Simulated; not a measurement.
# Electroresistance of TaC/ZnO/NbC, part 5 of 6

Both polarities of the barrier in TaC/ZnO/NbC, relaxed and compared. The lower electrode is TaC rock salt(111), the upper one NbC rock salt(111); the barrier is ZnO wurtzite(0001) (whole bilayers). In the first transport cell, after relaxation, the nearest pair of electrode and barrier is Ta–O at 2.08 Å, along the normal, at the lower face and C–Zn at 2.02 Å, along the normal, at the upper one. All share a net of side 3.168 Å, which strains the lower electrode by +0.0 %, the upper one by -0.4 % and the barrier by -3.7 %, against typed lattice constants near PBE's. The first steps treat the bulk electrodes alone.

PBE DFT, plane waves, PAW files (the session's first sound run).

So far. Step 6 (Conductance on a fine mesh, polarity O face on the …): G = 1.3e13 S/m² (1/G = 0.0800 Ω µm²). The largest error estimate is 137 %, from the leads' potential steps. In the worse lead the potential repeats within 66 meV, which the program flags as too much for a lead, so G carries that doubt. By hand, Landauer's formula with T at one energy: G = (e²/h) ΣT / A = 3.874e-5 S × 0.0325 / 8.692 Å² = 1.4e13 S/m², with T summed over both spins.

### 8. Transmission over a wide range of energy, polarity Zn face on the lower electrode, gap between the electrodes 12.95 Å

This step: PBE DFT, plane waves, PAW files; ballistic transmission by layer matching between semi-infinite leads.

System of this step: TaC/ZnO/NbC. The cell holds 38 atoms: 8 Ta, 15 C, 4 Zn, 4 O and 7 Nb. Cell: a = 3.168 Å, b = 3.168 Å, c = 62.956 Å, α = 90.0°, β = 90.0°, γ = 120.0°. Regions: left electrode, 15 atoms (8 Ta and 7 C); barrier, 8 atoms (4 Zn and 4 O); right electrode, 15 atoms (8 C and 7 Nb). Vacuum lies along c.

A wide window again for the changed junction, to set beside the first polarity.

The input, input.yaml:

```yaml
crystal:
  lattice:
    - [3.168, 0.0, 0.0]
    - [-1.584, 2.7435684792, 0.0]
    - [0.0, 0.0, 62.9564840029]
  atoms:
    - { symbol: Ta, position: [0.33333333, 0.66666667, 0.111187912] }
    - { symbol: C, position: [0.66666667, 0.33333333, 0.131694856] }
    - { symbol: Ta, position: [0.0, 0.0, 0.1522018] }
    - { symbol: C, position: [0.33333333, 0.66666667, 0.172708744] }
    - { symbol: Ta, position: [0.66666667, 0.33333333, 0.193215688] }
    - { symbol: C, position: [0.0, 0.0, 0.213722632] }
    - { symbol: Ta, position: [0.33333333, 0.66666667, 0.234229576] }
    - { symbol: C, position: [0.66666667, 0.33333333, 0.25473652] }
    - { symbol: Ta, position: [0.0, 0.0, 0.275243464] }
    - { symbol: C, position: [0.33333333, 0.66666667, 0.295750408] }
    - { symbol: Ta, position: [0.66666667, 0.33333333, 0.316257352] }
    - { symbol: C, position: [0.0, 0.0, 0.336764296] }
    - { symbol: Ta, position: [0.33333333, 0.66666667, 0.35727124] }
    - { symbol: C, position: [0.66666667, 0.33333333, 0.3777781841] }
    - { symbol: Ta, position: [0.0, 0.0, 0.3950533029] }
    - { symbol: Zn, position: [0.33333333, 0.66666667, 0.4325781941] }
    - { symbol: O, position: [0.66666667, 0.33333333, 0.446873424] }
    - { symbol: Zn, position: [0.66666667, 0.33333333, 0.4776076814] }
    - { symbol: O, position: [0.33333333, 0.66666667, 0.490527659] }
    - { symbol: Zn, position: [0.33333333, 0.66666667, 0.5212340137] }
    - { symbol: O, position: [0.66666667, 0.33333333, 0.5342540091] }
    - { symbol: Zn, position: [0.66666667, 0.33333333, 0.5649420051] }
    - { symbol: O, position: [0.33333333, 0.66666667, 0.5774431306] }
    - { symbol: C, position: [0.33333333, 0.66666667, 0.6007350562] }
    - { symbol: Nb, position: [0.66666667, 0.33333333, 0.6212835533] }
    - { symbol: C, position: [0.0, 0.0, 0.6418626713] }
    - { symbol: Nb, position: [0.33333333, 0.66666667, 0.6624417894] }
    - { symbol: C, position: [0.66666667, 0.33333333, 0.6830209074] }
    - { symbol: Nb, position: [0.0, 0.0, 0.7036000255] }
    - { symbol: C, position: [0.33333333, 0.66666667, 0.7241791436] }
    - { symbol: Nb, position: [0.66666667, 0.33333333, 0.7447582616] }
    - { symbol: C, position: [0.0, 0.0, 0.7653373797] }
    - { symbol: Nb, position: [0.33333333, 0.66666667, 0.7859164977] }
    - { symbol: C, position: [0.66666667, 0.33333333, 0.8064956158] }
    - { symbol: Nb, position: [0.0, 0.0, 0.8270747339] }
    - { symbol: C, position: [0.33333333, 0.66666667, 0.8476538519] }
    - { symbol: Nb, position: [0.66666667, 0.33333333, 0.86823297] }
    - { symbol: C, position: [0.0, 0.0, 0.888812088] }
kpoints:
  mp_grid: { grid: [12, 12, 1] }
scf:
  occupations: { method: fermi_dirac, width: 0.1 }
  max_iter: 150
hamiltonian:
  xc: pbe
output:
  transmission:
    kmesh: [12, 12]
    e_range: [-2, 3]
    de: 0.1
    leads: [[6, 8], [30, 32]]
  dos: { projected: true, e_range: [-6, 5], de: 0.05 }
  write_potential: true
  write_density: true
  volumetric_format: npy
```

On the command line:

```
dft run input.yaml --threads 4 --pin off --max-ram 10240MiB --backend cpu --events-out ev --progress --plain --runs-dir out
```

Numbers of over 12 decimals in the logs are rounded to 6 here.

The log of the run:

```text
[...]
Crystal: 38 atoms, lattice volume = 547.194 Å³
Basis set: ecut = 420 eV, 10603 PW (Γ)
Bands: 202, of which v1, the nominal top of the filled ones, is band 164 counted from 1 (163 counted from 0)
Symmetry: 6 space group operations
[...]
k-points: 19 of 144 (time reversal used)
[...]
SCF iter   1: F=—  HF=-130644.476189 eV  |F-HF|=—  |Δ(HF+E_count)|=         —  Δρ=1.39e-2  dr2=1.48e2  ethr=1.77e-3  ⟨swp⟩=9.0  Hψ=19184  notcnv=0  defer=3
[...]
SCF iter  11: F=-130643.878257 eV  HF=-130643.878257 eV  |F-HF|=1.07e-8  |Δ(HF+E_count)|=   2.62e-8  Δρ=1.93e-6  dr2=2.91e-8  ethr=3.06e-11  ⟨swp⟩=15.2  Hψ=13513  notcnv=0
SCF 1 converged in 11 iterations: F = -130643.878257 eV  dr2 = 2.91e-8
[...]
transmission: 97 of 931 steps passed
transmission: 187 of 931 steps passed
[...]
transmission: 931 of 931 steps passed
[...]
SCF converged after 11 iterations
Free energy (F): -130643.878257 eV
[...]
Internal energy: -130643.452117 eV  (E = F + TS)
E sigma→0 (E₀):  -130643.665187 eV
Entropy (-TS):   -0.426140 eV (-11.214 meV/atom)
Fermi energy:    12.131983 eV
[...]
--- Band table (eV; the first three rows and the last of 19) ---
  k-point 0: bands = [... 160 lower, 11.5933, 11.5933, 11.8118, 11.8118, 11.8497, 11.8497, 11.9538, 12.1416, ... 34 higher]
  k-point 1: bands = [... 160 lower, 11.4453, 11.5440, 11.5899, 11.7623, 11.8137, 12.0242, 12.1409, 12.1437, ... 34 higher]
  k-point 2: bands = [... 160 lower, 11.3365, 11.5982, 11.6939, 11.7773, 11.7813, 12.0134, 12.0335, 12.2067, ... 34 higher]
  k-point 18: bands = [... 160 lower, 12.8561, 12.9388, 12.9846, 13.0083, 13.0144, 13.0921, 13.2618, 13.3672, ... 34 higher]
--- Transmission ---
  basis      : 85 plane waves across, 49 finite elements along
  points     : 19, standing for a mesh of 12 x 12
[...]
channels       : 1.208333e0 a spin
[...]
slowest decay  : 0.2720 /Å at (0.3333, 0.3333)
[...]
channels       : 1.250000e0 a spin
[...]
slowest decay  : 0.3349 /Å at (0.3333, 0.3333)
  junction   : crystal 0 to crystal 1, 17.21 to 44.41 Å
    transmission   : 3.030325e-3 a spin
[...]
```

It took 3.5 min on 4 threads of Arm Neoverse V1, shared host; peak memory 3.9 GiB.

This step gave:

```
free energy                                         : -130643.8783 eV
Fermi energy                                        : 12.13 eV
transmission at the Fermi level (a spin, zone mean) : 0.003030
channels of the lower lead                          : 1.208
channels of the upper lead                          : 1.25
potential step in the lower lead                    : 43.4 meV
potential step in the upper lead                    : 12 meV
```

One spin. Table of transmission, zone mean by energy, zero at the Fermi level:

energy (eV), transmission, zone mean and a bar:
```
    -2.00     0.0026 #
    -1.90     0.0199 ############
    -1.70     0.0021 #
    -1.60     0.0045 ###
    -1.50     0.0058 ###
    -1.30     0.0007 
    -1.20     0.0007 
    -1.10     0.0005 
    -0.90     0.0003 
    -0.80     0.0001 
    -0.60     0.0022 #
    -0.50     0.0008 
    -0.40     0.0014 #
    -0.20     0.0018 #
    -0.10     0.0016 #
     0.00     0.0030 ##
     0.20     0.0121 #######
     0.30     0.0051 ###
     0.40     0.0077 #####
     0.60     0.0197 ############
     0.70     0.0138 ########
     0.80     0.0088 #####
     1.00     0.0067 ####
     1.10     0.0089 #####
     1.20     0.0108 ######
     1.40     0.0061 ####
     1.50     0.0104 ######
     1.60     0.0178 ###########
     1.80     0.0249 ###############
     1.90     0.0260 ###############
     2.10     0.0380 #######################
     2.20     0.0334 ####################
     2.30     0.0299 ##################
     2.50     0.0143 ########
     2.60     0.0413 #########################
     2.70     0.0257 ###############
     2.80     0.0504 ##############################
     2.90     0.0224 #############
     3.00     0.0366 ######################
```

One spin. Table of open channels, zone mean by energy, zero at the Fermi level:

```csv
energy (eV),lower lead,upper lead
-2.00,0.292,0.417
-1.80,0.458,0.292
-1.70,0.542,0.417
-1.50,0.583,0.542
-1.30,0.778,0.493
-1.10,0.938,0.646
-1.00,0.938,0.812
-0.80,0.965,0.965
-0.60,1.05,1.05
-0.40,1.17,1.01
-0.30,1.17,0.965
-0.10,1.21,1.21
0.00,1.21,1.25
0.10,1.38,1.33
0.20,1.38,1.38
0.40,1.38,1.39
0.60,1.42,1.39
0.80,1.68,1.64
0.90,1.68,1.81
1.10,1.85,1.76
1.30,1.97,1.81
1.40,1.89,1.64
1.60,1.81,1.72
1.80,1.97,2.06
2.00,2.26,2.37
2.10,2.35,2.43
2.30,2.39,1.98
2.50,2.35,1.40
2.70,2.35,1.40
2.80,2.35,1.35
3.00,2.15,1.23
```

Transmission over k1 and k2. At 0.0000 eV from the Fermi level; zeros and values more than six decades under the largest are shown at that floor.

log10 of the mean of each cell; the least values stand at a floor. Values, 12 rows by 12 columns:
```
-5.6 -5.3 -4.8 -3.8 -3.8 -4.8 -5.3 -5.6 -5.2 -6.2 -6.2 -5.2
-4.8 -4.8 -6.1 -4.3 -3.9 -4.3 -6.1 -4.8 -4.8 -6.2 -7.4 -6.2
-4.5 -3.8 -4.3 -2.5 -3.3 -3.3 -2.5 -4.3 -3.8 -4.5 -6.2 -6.2
-4.8 -3.8 -3.9 -3.3 -2.1 -1.8 -2.1 -3.3 -3.9 -3.8 -4.8 -5.2
-5.6 -4.8 -4.3 -3.3 -1.8 -1.4 -1.4 -1.8 -3.3 -4.3 -4.8 -5.6
-5.2 -5.3 -6.1 -2.5 -2.1 -1.4 -3.1 -1.4 -2.1 -2.5 -6.1 -5.3
-5.6 -5.6 -4.8 -4.3 -3.3 -1.8 -1.4 -1.4 -1.8 -3.3 -4.3 -4.8
-4.8 -5.2 -4.8 -3.8 -3.9 -3.3 -2.1 -1.8 -2.1 -3.3 -3.9 -3.8
-4.5 -6.2 -6.2 -4.5 -3.8 -4.3 -2.5 -3.3 -3.3 -2.5 -4.3 -3.8
-4.8 -6.2 -7.4 -6.2 -4.8 -4.8 -6.1 -4.3 -3.9 -4.3 -6.1 -4.8
-5.6 -5.2 -6.2 -6.2 -5.2 -5.6 -5.3 -4.8 -3.8 -3.8 -4.8 -5.3
-5.2 -5.6 -4.8 -4.5 -4.8 -5.6 -5.2 -5.6 -4.8 -4.5 -4.8 -5.6
```
Columns: k1 (b1) from -0.5 to 0.417; rows upwards: k2 (b2) from -0.5 to 0.417.

Open channels of the lower lead over k1 and k2. At 0.0000 eV from the Fermi level.

Values, 12 rows by 12 columns:
```
1.00 1.00 1.00 2.00 2.00 1.00 1.00 1.00 1.00 1.00 1.00 1.00
1.00 1.00 1.00 1.00 1.00 1.00 1.00 1.00 1.00 1.00 0.00 1.00
2.00 2.00 1.00 1.00 1.00 1.00 1.00 1.00 2.00 2.00 1.00 1.00
1.00 2.00 1.00 1.00 2.00 1.00 2.00 1.00 1.00 2.00 1.00 1.00
1.00 1.00 1.00 1.00 1.00 2.00 2.00 1.00 1.00 1.00 1.00 1.00
1.00 1.00 1.00 1.00 2.00 2.00 3.00 2.00 2.00 1.00 1.00 1.00
1.00 1.00 1.00 1.00 1.00 1.00 2.00 2.00 1.00 1.00 1.00 1.00
1.00 1.00 1.00 2.00 1.00 1.00 2.00 1.00 2.00 1.00 1.00 2.00
2.00 1.00 1.00 2.00 2.00 1.00 1.00 1.00 1.00 1.00 1.00 2.00
1.00 1.00 0.00 1.00 1.00 1.00 1.00 1.00 1.00 1.00 1.00 1.00
1.00 1.00 1.00 1.00 1.00 1.00 1.00 1.00 2.00 2.00 1.00 1.00
1.00 1.00 1.00 2.00 1.00 1.00 1.00 1.00 1.00 2.00 1.00 1.00
```
Columns: k1 (b1) from -0.5 to 0.417; rows upwards: k2 (b2) from -0.5 to 0.417.

Open channels of the upper lead over k1 and k2. At 0.0000 eV from the Fermi level.

Values, 12 rows by 12 columns:
```
1.00 1.00 1.00 2.00 2.00 1.00 1.00 1.00 1.00 1.00 1.00 1.00
1.00 1.00 1.00 1.00 1.00 1.00 1.00 1.00 1.00 1.00 0.00 1.00
2.00 2.00 1.00 1.00 1.00 1.00 1.00 1.00 2.00 2.00 1.00 1.00
1.00 2.00 1.00 1.00 2.00 2.00 2.00 1.00 1.00 2.00 1.00 1.00
1.00 1.00 1.00 1.00 2.00 2.00 2.00 2.00 1.00 1.00 1.00 1.00
1.00 1.00 1.00 1.00 2.00 2.00 3.00 2.00 2.00 1.00 1.00 1.00
1.00 1.00 1.00 1.00 1.00 2.00 2.00 2.00 2.00 1.00 1.00 1.00
1.00 1.00 1.00 2.00 1.00 1.00 2.00 2.00 2.00 1.00 1.00 2.00
2.00 1.00 1.00 2.00 2.00 1.00 1.00 1.00 1.00 1.00 1.00 2.00
1.00 1.00 0.00 1.00 1.00 1.00 1.00 1.00 1.00 1.00 1.00 1.00
1.00 1.00 1.00 1.00 1.00 1.00 1.00 1.00 2.00 2.00 1.00 1.00
1.00 1.00 1.00 2.00 1.00 1.00 1.00 1.00 1.00 2.00 1.00 1.00
```
Columns: k1 (b1) from -0.5 to 0.417; rows upwards: k2 (b2) from -0.5 to 0.417.

Projected DOS an atom over height of the atomic layer and energy from the Fermi level. Layers: Ta C Ta C Ta C Ta C Ta C Ta C Ta C Ta Zn O Zn O Zn O Zn O C Nb C Nb C Nb C Nb C Nb C Nb C Nb C; projections on atoms miss part of the total, and the computed bands can run out at the top of the range; a column is the mean of 3 neighbouring layers, the last of those left over.

Values in states/eV, 22 rows by 13 columns, each cell a mean:
```
1.11 0.55 0.87 0.53 0.81 0.07 0.09 0.16 1.00 0.75 1.13 0.81 0.87
0.97 0.39 0.73 0.37 0.52 0.05 0.07 0.14 0.80 0.66 1.00 0.58 0.68
0.72 0.40 0.58 0.44 0.50 0.04 0.06 0.12 0.64 0.48 0.76 0.42 0.49
0.53 0.37 0.50 0.34 0.51 0.05 0.05 0.12 0.62 0.42 0.70 0.46 0.48
0.42 0.32 0.40 0.36 0.55 0.06 0.05 0.10 0.39 0.37 0.54 0.34 0.30
0.41 0.32 0.39 0.33 0.43 0.05 0.04 0.11 0.42 0.33 0.43 0.36 0.48
0.59 0.24 0.33 0.23 0.42 0.05 0.02 0.19 0.41 0.34 0.43 0.34 0.85
0.75 0.26 0.39 0.27 0.41 0.03 0.02 0.68 0.64 0.27 0.37 0.28 0.91
0.71 0.17 0.28 0.18 0.33 0.03 0.01 0.32 0.50 0.32 0.37 0.28 0.78
0.50 0.18 0.20 0.17 0.48 0.13 0.02 0.18 0.24 0.17 0.22 0.19 0.99
0.50 0.25 0.18 0.19 0.60 0.58 0.20 0.06 0.14 0.13 0.15 0.14 0.59
0.15 0.18 0.18 0.25 0.57 0.62 0.37 0.15 0.27 0.21 0.18 0.16 0.37
0.11 0.16 0.15 0.16 0.12 0.61 0.62 0.26 0.34 0.20 0.19 0.20 0.59
0.13 0.15 0.13 0.16 0.14 0.79 1.15 0.13 0.31 0.27 0.25 0.30 0.88
0.25 0.27 0.26 0.27 0.20 0.62 1.07 0.11 0.43 0.36 0.34 0.30 0.32
0.50 0.41 0.42 0.38 0.32 0.70 1.24 0.20 0.85 0.52 0.55 0.70 0.64
0.85 0.52 0.46 0.54 0.43 0.37 0.74 0.20 1.25 0.93 1.02 1.23 0.60
0.90 0.71 0.77 0.82 0.88 0.51 0.76 0.53 1.29 1.91 1.93 1.65 0.36
1.18 1.52 1.55 1.53 1.49 0.91 0.51 0.67 0.87 1.15 1.20 1.20 0.28
0.60 1.60 1.54 1.52 0.97 0.43 0.51 0.66 0.39 0.46 0.43 0.44 0.11
0.60 0.40 0.35 0.39 0.52 0.89 0.74 0.81 0.45 0.50 0.46 0.50 0.16
0.37 0.34 0.32 0.35 0.41 4.01 0.64 0.68 0.35 0.45 0.44 0.43 0.11
```
Columns: height of the atomic layer (Å) from 8.29 to 55.3 (not evenly spaced); rows upwards: energy from the Fermi level (eV) from -6 to 2.4.

At the Fermi level the transmission is 0.0030, as a zone mean for one spin on this coarse mesh. At the Fermi level the layers of this cell's barrier hold from 0.015 to 0.079 states an eV and atom. In the worse lead the potential repeats within 43 meV, which the program flags as too much for a lead, so G carries that doubt.

### 9. Conductance on a fine mesh, polarity Zn face on the lower electrode, gap between the electrodes 12.95 Å

The conductance of the changed junction, on the mesh and energies of the first conductance run.

input.yaml: that of step 8 with these lines changed.

```diff
@@ -53,9 +53,5 @@
   transmission:
-    kmesh: [12, 12]
-    e_range: [-2, 3]
-    de: 0.1
+    kmesh: [30, 30]
+    e_range: [-0.26, 0.27]
+    de: 0.0375
     leads: [[6, 8], [30, 32]]
-  dos: { projected: true, e_range: [-6, 5], de: 0.05 }
-  write_potential: true
-  write_density: true
-  volumetric_format: npy
```

The log of the run:

```text
[...]
Crystal: 38 atoms, lattice volume = 547.194 Å³
Basis set: ecut = 420 eV, 10603 PW (Γ)
Bands: 202, of which v1, the nominal top of the filled ones, is band 164 counted from 1 (163 counted from 0)
Symmetry: 6 space group operations
[...]
k-points: 19 of 144 (time reversal used)
[...]
SCF iter   1: F=—  HF=-130644.476189 eV  |F-HF|=—  |Δ(HF+E_count)|=         —  Δρ=1.39e-2  dr2=1.48e2  ethr=1.77e-3  ⟨swp⟩=9.0  Hψ=19184  notcnv=0  defer=3
[...]
SCF iter  11: F=-130643.878257 eV  HF=-130643.878257 eV  |F-HF|=1.07e-8  |Δ(HF+E_count)|=   2.62e-8  Δρ=1.93e-6  dr2=2.91e-8  ethr=3.06e-11  ⟨swp⟩=15.2  Hψ=13513  notcnv=0
SCF 1 converged in 11 iterations: F = -130643.878257 eV  dr2 = 2.91e-8
[...]
transmission: 449 of 4459 steps passed
transmission: 898 of 4459 steps passed
[...]
transmission: 4459 of 4459 steps passed
SCF converged after 11 iterations
Free energy (F): -130643.878257 eV
[...]
Internal energy: -130643.452117 eV  (E = F + TS)
E sigma→0 (E₀):  -130643.665187 eV
Entropy (-TS):   -0.426140 eV (-11.214 meV/atom)
Fermi energy:    12.131983 eV
[...]
--- Band table (eV; the first three rows and the last of 19) ---
  k-point 0: bands = [... 160 lower, 11.5933, 11.5933, 11.8118, 11.8118, 11.8497, 11.8497, 11.9538, 12.1416, ... 34 higher]
  k-point 1: bands = [... 160 lower, 11.4453, 11.5440, 11.5899, 11.7623, 11.8137, 12.0242, 12.1409, 12.1437, ... 34 higher]
  k-point 2: bands = [... 160 lower, 11.3365, 11.5982, 11.6939, 11.7773, 11.7813, 12.0134, 12.0335, 12.2067, ... 34 higher]
  k-point 18: bands = [... 160 lower, 12.8561, 12.9388, 12.9846, 13.0083, 13.0144, 13.0921, 13.2618, 13.3672, ... 34 higher]
--- Transmission ---
  basis      : 85 plane waves across, 49 finite elements along
  points     : 91, standing for a mesh of 30 x 30
[...]
filled         : 11.9 meV under the level at which it is neutral
    channels       : 1.260000e0 a spin
[...]
slowest decay  : 0.0881 /Å at (0.3333, 0.3000)
[...]
filled         : 15.1 meV under the level at which it is neutral
    channels       : 1.260000e0 a spin
[...]
slowest decay  : 0.1941 /Å at (0.3333, 0.3000)
  junction   : crystal 0 to crystal 1, 17.21 to 44.41 Å
    transmission   : 5.510956e-3 a spin
[...]
resistance     : 1.8397e-1 Ω µm² beyond half of each lead's own
```

Elapsed: 4.1 min, on 4 threads; peak memory 3.3 GiB.

This step gave:

- transmission at the Fermi level (a spin, zone mean): 0.005511
- channels of the lower lead: 1.26
- channels of the upper lead: 1.26
- junction conductance: 5.41e12 S/m²
- error estimates by source, in the log's order: 2.9, 0.2, 32.8, 210, 12.6 %
- resistance-area product beyond the leads: 0.1840 Ω um²

One spin. Table of transmission, zone mean by energy, zero at the Fermi level:

```csv
energy (eV),"transmission, zone mean"
-0.260,0.00164
-0.223,0.00180
-0.185,0.00189
-0.147,0.00267
-0.110,0.00362
-0.072,0.00377
-0.035,0.00344
0.003,0.00551
0.040,0.00909
0.077,0.00867
0.115,0.00748
0.152,0.0108
0.190,0.0141
0.228,0.0121
0.265,0.0111
```

One spin. Open channels, zone mean against energy, zero at the Fermi level:

```csv
energy (eV),lower lead,upper lead
-0.260,1.18,1.13
-0.223,1.21,1.12
-0.185,1.24,1.12
-0.147,1.22,1.15
-0.110,1.21,1.21
-0.072,1.23,1.23
-0.035,1.23,1.24
0.003,1.26,1.26
0.040,1.27,1.27
0.077,1.29,1.25
0.115,1.31,1.25
0.152,1.36,1.27
0.190,1.34,1.27
0.228,1.34,1.27
0.265,1.35,1.31
```

Transmission over k1 and k2. At 0.0025 eV from the Fermi level; zeros and values more than six decades under the largest are shown at that floor.

log10 of the mean of each cell; the least values stand at a floor. Values, 12 rows by 16 columns:
```
-5.4 -5.4 -5.0 -4.1 -3.8 -3.9 -4.2 -5.5 -5.3 -5.8 -5.2 -5.3 -5.4 -5.5 -5.2 -5.5
-4.9 -5.1 -5.8 -4.4 -4.0 -3.9 -4.0 -5.3 -6.0 -5.1 -4.9 -5.2 -6.0 -6.5 -5.9 -5.2
-4.3 -3.8 -4.2 -3.6 -2.7 -3.4 -3.7 -3.0 -2.8 -4.1 -3.8 -4.1 -4.8 -6.1 -6.1 -5.4
-4.3 -3.9 -4.0 -3.5 -2.5 -2.1 -1.9 -1.8 -2.1 -3.1 -3.9 -4.0 -3.9 -4.9 -5.3 -5.2
-5.0 -4.0 -4.0 -3.8 -3.2 -1.7 -1.6 -1.2 -1.5 -1.8 -2.8 -3.7 -3.8 -4.7 -5.2 -5.5
-5.3 -5.4 -5.6 -3.4 -2.3 -1.8 -1.4 -0.9 -1.1 -1.2 -1.9 -2.3 -2.8 -5.5 -5.6 -5.3
-5.5 -5.6 -5.3 -4.6 -3.1 -2.4 -1.7 -1.1 -1.0 -0.9 -1.6 -2.0 -3.0 -4.3 -4.8 -5.2
-5.0 -5.3 -4.9 -4.0 -3.8 -3.8 -3.1 -1.9 -1.7 -1.5 -1.7 -2.1 -3.5 -3.9 -3.8 -4.1
-4.8 -5.6 -5.6 -4.7 -4.1 -3.9 -3.8 -3.0 -2.2 -2.9 -2.6 -2.4 -2.7 -4.0 -3.9 -3.9
-4.9 -5.8 -6.4 -5.8 -4.9 -4.2 -4.2 -4.9 -3.5 -3.8 -3.9 -3.5 -3.6 -4.9 -4.1 -4.2
-5.2 -5.3 -5.8 -6.1 -5.9 -5.2 -5.2 -5.6 -5.7 -4.5 -3.8 -4.0 -3.8 -4.9 -5.7 -5.3
-5.4 -5.5 -5.0 -5.0 -4.9 -4.9 -5.3 -5.6 -5.2 -5.3 -4.4 -4.1 -4.1 -4.7 -5.3 -5.3
```
Columns: k1 (b1) from -0.5 to 0.467; rows upwards: k2 (b2) from -0.5 to 0.467.

G = 5.4e12 S/m² (1/G = 0.185 Ω µm²), 0.43 times the step before of this kind, a change inside the error estimates. The largest error estimate is 210 %, from the leads' potential steps. In the worse lead the potential repeats within 43 meV, which the program flags as too much for a lead, so G carries that doubt.

### 10. Electroresistance

This step: Tunnel electroresistance (G_up - G_down) / G_down from the conductances of both polarities, PBE DFT, plane waves, PAW files.

No new run: the two polarities are divided.

This step gave:

```yaml
conductance_first_polarity_s_m2: 1.25e13
conductance_second_polarity_s_m2: 5.41e12
electroresistance: 130 %
```

The two conductances carry error estimates of up to 137 % and 210 %, which the ratio inherits.

(Part 5 of 6 ends here.)

[Logs are printed without paths, hosts, clocks, repeated set-up lines and the standing remarks that a program may print on its own settings, such as how far it seeks lower states.]

[Hosts, paths, dates, database ids (printed as entryN), source tags and the programs' standing remarks are cut or masked in the printed files.]
